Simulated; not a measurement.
# Y on Pd(100): change of the work function, part 2 of 2

Wanted: Δφ(θ) for Y/Pd(100), starting from the hollow site.

Plane-wave DFT, PBEsol, built-in PAW (the session's first sound run).

So far, work function, upper face (eV): step 2 (the clean slab) 5.21; step 3 (37 atoms, coverage 0.111 ML, cell 3x3) 3.35; step 4 (17 atoms, coverage 0.25 ML, cell 2x2) 2.34; step 5 (18 atoms, coverage 0.5 ML, cell 2x2) 2.98.

### 7. The 0.25 ML cell at another level of theory, cutoff 1115.67 eV, functional PBE

This step: plane-wave DFT, PBE, norm-conserving.

System of this step: YPd16 (Y/Pd(100)). The cell holds 17 atoms: 16 Pd and 1 Y. Cell: a = 5.501 Å, b = 5.501 Å, c = 26.612 Å, α = 90.0°, β = 90.0°, γ = 90.0°. Vacuum lies along c.

The geometry is kept and the functional is PBE; other changes against the main runs: norm-conserving files and cutoff 420 → 1115.67.

The input, input.yaml:

```yaml
crystal:
  lattice:
    - [5.5012907576, 0.0, 0.0]
    - [0.0, 5.5012907576, 0.0]
    - [0.0, 0.0, 26.611522261]
  atoms:
    - { symbol: Pd, position: [0.25, 0.25, 0.3381993676] }
    - { symbol: Pd, position: [0.0, 0.0, 0.4112880087] }
    - { symbol: Pd, position: [0.25, 0.25, 0.4850394319] }
    - { symbol: Pd, position: [-0.0053294102, -0.0053294102, 0.5575890471] }
    - { symbol: Pd, position: [0.25, 0.75, 0.3381993676] }
    - { symbol: Pd, position: [0.0, 0.5, 0.4112880087] }
    - { symbol: Pd, position: [0.25, 0.75, 0.4838021276] }
    - { symbol: Pd, position: [-0.0053294102, 0.5053294102, 0.5575890471] }
    - { symbol: Pd, position: [0.75, 0.25, 0.3381993676] }
    - { symbol: Pd, position: [0.5, 0.0, 0.4112880087] }
    - { symbol: Pd, position: [0.75, 0.25, 0.4838021276] }
    - { symbol: Pd, position: [0.5053294102, -0.0053294102, 0.5575890471] }
    - { symbol: Pd, position: [0.75, 0.75, 0.3381993676] }
    - { symbol: Pd, position: [0.5, 0.5, 0.4112880087] }
    - { symbol: Pd, position: [0.75, 0.75, 0.4826043584] }
    - { symbol: Pd, position: [0.5053294102, 0.5053294102, 0.5575890471] }
    - { symbol: "Y", position: [0.25, 0.25, 0.6207839405] }
kpoints:
  mp_grid: { grid: [6, 6, 1] }
hamiltonian:
  xc: pbe
  pseudopotentials: { kind: nc }
scf:
  occupations: { method: fermi_dirac, width: 0.1 }
  convergence: { dr2_threshold: 1.0e-08 }
efield:
  axis: 3
  dipole_correction: true
  ramp_position: 0.97
  ramp_width: 0.06
output:
  write_potential: true
  write_density: true
  volumetric_format: npy
```

On the command line:

```sh
$ dft run input.yaml --threads 4 --pin off --max-ram 12288MiB --backend cpu --events-out ev --progress --plain --runs-dir out
```

The job ended after 4.7 min (4 threads of Arm Neoverse V1, shared host; peak memory 10 GiB; 19 min of CPU time).

Numbers from this step:

- energy at zero smearing: -60077.6605 eV
- work function, upper face: 2.310 eV
- work function, lower face: 5.083 eV
- dipole along the normal: 0.4639 e·Å
- step between the vacuum levels: -2.773 eV

The work function comes to 2.31 eV, -0.03 eV from the first level.

### 8. The 0.25 ML cell at another level of theory, cutoff 500 eV, functional r2SCAN

This step: plane-wave DFT, r2SCAN, built-in PAW.

The geometry is kept and the functional is r2SCAN; other changes against the main runs: cutoff 420 → 500.

Changes to input.yaml since step 7:

```diff
@@ -26,4 +26,3 @@
 hamiltonian:
-  xc: pbe
-  pseudopotentials: { kind: nc }
+  xc: r2scan
 scf:
```

Run time: 3.8 min. Hardware: 4 threads; peak memory 5.3 GiB; 15 min of CPU time.

This step gave:

| Item | Value |
| --- | --- |
| energy at zero smearing | -115627.5545 eV |
| work function, upper face | 2.221 eV |
| work function, lower face | 5.073 eV |
| dipole along the normal | 0.4770 e·Å |
| step between the vacuum levels | -2.852 eV |

The work function comes to 2.22 eV, -0.12 eV from the first level.

### 9. The 0.25 ML cell at another level of theory, cutoff 1110 eV, functional PBE

This step: plane-wave DFT, PBE, JTH PAW.

The geometry is kept and the functional is PBE; other changes against the main runs: JTH PAW files and cutoff 420 → 1110.

Changes to input.yaml since step 8:

```diff
@@ -26,3 +26,4 @@
 hamiltonian:
-  xc: r2scan
+  xc: pbe
+  pseudopotentials: { kind: paw, source: jth }
 scf:
```

It took 5.7 min on 4 threads; peak memory 11 GiB.

The work function comes to 2.31 eV, -0.03 eV from the first level.

### 10. Side by side

Times are for 4 threads of Arm Neoverse V1, shared host. The series side by side:

```tsv
no.	functional	work function, upper face (eV)	dipole along the normal (e·Å)	time	memory (GiB)
1	pbe	2.310	0.4639	4.7 min	10
2	r2scan	2.221	0.4770	3.8 min	5.3
3	pbe	2.313	0.4626	5.7 min	11
```

### 11. The same run with other settings

This step: plane-wave DFT, PBEsol, built-in PAW.

System of this step: YPd8 (Y/Pd(100)). The cell holds 18 atoms: 16 Pd and 2 Y. Cell: a = 5.501 Å, b = 5.501 Å, c = 26.612 Å, α = 90.0°, β = 90.0°, γ = 90.0°. Vacuum lies along c. The cell carries charge +1.

A run with a changed input: it repeats the earlier run at 0.5 ML with kpoints.mp_grid.grid from [6, 6, 1] to [8, 8, 1] and total_charge to 1.

The input, input.yaml:

```yaml
crystal:
  lattice:
    - [5.5012907576, 0.0, 0.0]
    - [0.0, 5.5012907576, 0.0]
    - [0.0, 0.0, 26.611522261]
  atoms:
    - { symbol: Pd, position: [0.25, 0.25, 0.3381993676] }
    - { symbol: Pd, position: [0.0, 0.0, 0.4112880087] }
    - { symbol: Pd, position: [0.25, 0.25, 0.4833303316] }
    - { symbol: Pd, position: [0.0, 0.0, 0.5545194347] }
    - { symbol: Pd, position: [0.25, 0.75, 0.3381993676] }
    - { symbol: Pd, position: [0.0, 0.5, 0.4112880087] }
    - { symbol: Pd, position: [0.25, 0.75, 0.4833303316] }
    - { symbol: Pd, position: [0.0, 0.5, 0.5545194347] }
    - { symbol: Pd, position: [0.75, 0.25, 0.3381993676] }
    - { symbol: Pd, position: [0.5, 0.0, 0.4112880087] }
    - { symbol: Pd, position: [0.75, 0.25, 0.4833303316] }
    - { symbol: Pd, position: [0.5, 0.0, 0.5545194347] }
    - { symbol: Pd, position: [0.75, 0.75, 0.3381993676] }
    - { symbol: Pd, position: [0.5, 0.5, 0.4112880087] }
    - { symbol: Pd, position: [0.75, 0.75, 0.4833303316] }
    - { symbol: Pd, position: [0.5, 0.5, 0.5545194347] }
    - { symbol: "Y", position: [0.25, 0.25, 0.6618006324] }
    - { symbol: "Y", position: [0.75, 0.75, 0.6618006324] }
kpoints:
  mp_grid: { grid: [8, 8, 1] }
hamiltonian:
  xc: pbesol
scf:
  occupations: { method: fermi_dirac, width: 0.1 }
  convergence: { dr2_threshold: 1.0e-08 }
efield:
  axis: 3
  dipole_correction: true
  ramp_position: 0.97
  ramp_width: 0.06
relax:
  f_tol: 0.02
  max_steps: 60
  constraints: [{ sites: [0, 1, 4, 5, 8, 9, 12, 13] }]
output:
  bader: true
  dos: { projected: true, e_range: [-8, 4] }
  write_potential: true
  write_density: true
  volumetric_format: npy
total_charge: 1
```

The job ended after 0.03 s (4 threads; peak memory 0.032 GiB).

The program refused the input before any cycle.

The program's message: “Error: efield: with total_charge ≠ 0 without external_charges — the saw-weighted dipole of a charged cell depends on the ramp position (the isolated-slab reference a dipole correction restores does no …”

### 12. A changed input: basis.ecutwfc = "58.8 Ry" and scf.algorithm = "direct_min"

System of this step: Pd(100). The cell holds 4 atoms: 4 Pd. Cell: a = 2.751 Å, b = 2.751 Å, c = 23.835 Å, α = 90.0°, β = 90.0°, γ = 90.0°. Vacuum lies along c.

Another changed input: it repeats the earlier run at 0 ML with basis.ecutwfc to 58.8 Ry and scf.algorithm to direct_min.

The input, input.yaml:

```yaml
crystal:
  lattice:
    - [2.7506453788, 0.0, 0.0]
    - [0.0, 2.7506453788, 0.0]
    - [0.0, 0.0, 23.835]
  atoms:
    - { symbol: Pd, position: [0.5, 0.5, 0.3775959723] }
    - { symbol: Pd, position: [0.0, 0.0, 0.4591986574] }
    - { symbol: Pd, position: [0.5, 0.5, 0.5408013426] }
    - { symbol: Pd, position: [0.0, 0.0, 0.6224040277] }
kpoints:
  mp_grid: { grid: [11, 11, 1] }
hamiltonian:
  xc: pbesol
scf:
  occupations: { method: fermi_dirac, width: 0.1 }
  convergence: { dr2_threshold: 1.0e-08 }
  algorithm: direct_min
efield:
  axis: 3
  dipole_correction: true
  ramp_position: 0.97
  ramp_width: 0.06
relax:
  f_tol: 0.02
  max_steps: 60
  constraints: [{ sites: [0, 1] }]
output:
  write_potential: true
  write_density: true
  volumetric_format: npy
basis:
  ecutwfc: "58.8 Ry"
```

Run time: 2.6 min. Hardware: 4 threads; peak memory 1.2 GiB; 10 min of CPU time.

Relaxation path:

```tsv
step	energy less that of the first step (eV)	largest force component (eV/Å)
1	0.0000	0.2715
2	-0.0076	0.1240
3	-0.0092	0.0043
```

The run keeps the 8 symmetry operations that it works with, so distortions that break them were not tested.

The atoms that moved most (Å):

```tsv
atom	dx	dy	dz	length
Pd4	0.000	0.000	-0.079	0.079
Pd3	0.000	0.000	-0.028	0.028
```

The relaxed structure:

```xyz
4
Lattice="2.7506 0.0000 0.0000 0.0000 2.7506 0.0000 0.0000 0.0000 23.8350" Properties=species:S:1:pos:R:3
Pd    1.3753    1.3753    9.0000
Pd    0.0000    0.0000   10.9450
Pd    1.3753    1.3753   12.8617
Pd    0.0000    0.0000   14.7556
```

Numbers from this step:

* energy at zero smearing: -27624.7771 eV
* work function, upper face: 5.207 eV
* dipole along the normal: 1.21e-4 e·Å

```tsv
quantity	this run	earlier run	difference
work function, upper face (eV)	5.207	5.207	-4.0e-5
dipole along the normal (e·Å)	1.21e-4	1.30e-4	-9.1e-6
```

Nothing in the table moves by 0.01 in its unit (for the dipole 0.5 % and 5e-5 e·Å). The run took 22 SCF cycles against 32.

From the first step to the last the energy fell by 0.009 eV, and the largest move was 0.08 Å (Pd4).

### 13. What came out

```yaml
work_function_of_the_clean_face: 5.21 eV
work_function_at_0p11_ml: 3.35 eV
work_function_at_0p25_ml: 2.34 eV
work_function_at_0p5_ml: 2.98 eV
dipole_per_adsorbate_at_0p11_ml_positive_end_outwards: 3.36 D
```

**Reading.** Y lowers the work function of Pd(100) at the lowest coverage, by 1.86 eV: the adsorbate layer has its positive end outwards. The dipole per adsorbate falls from 3.36 to 0.89 D as the layer fills. Neighbouring dipoles depolarise each other, and heights and bonding change with coverage too. The work function passes a minimum near 0.25 ML among the coverages run and rises again. The slab has 4 layers, at the tabulated experimental lattice constant, one starting site was run, and quantum-size effects of a slab this thin can reach one or two tenths of an eV. The main runs have no spin polarisation; a magnetic state could lie lower and would change these results.

[Logs are printed without paths, hosts, clocks, repeated set-up lines and the standing remarks that a program may print on its own settings, such as how far it seeks lower states.]

[Hosts, paths, dates, database ids (printed as entryN), source tags and the programs' standing remarks are cut or masked in the printed files.]

[Maps of the electrostatic potential energy from the program leave out the sawtooth potential of an applied field or a dipole correction, so their vacuum need not be flat; planar profiles and work functions include it.]
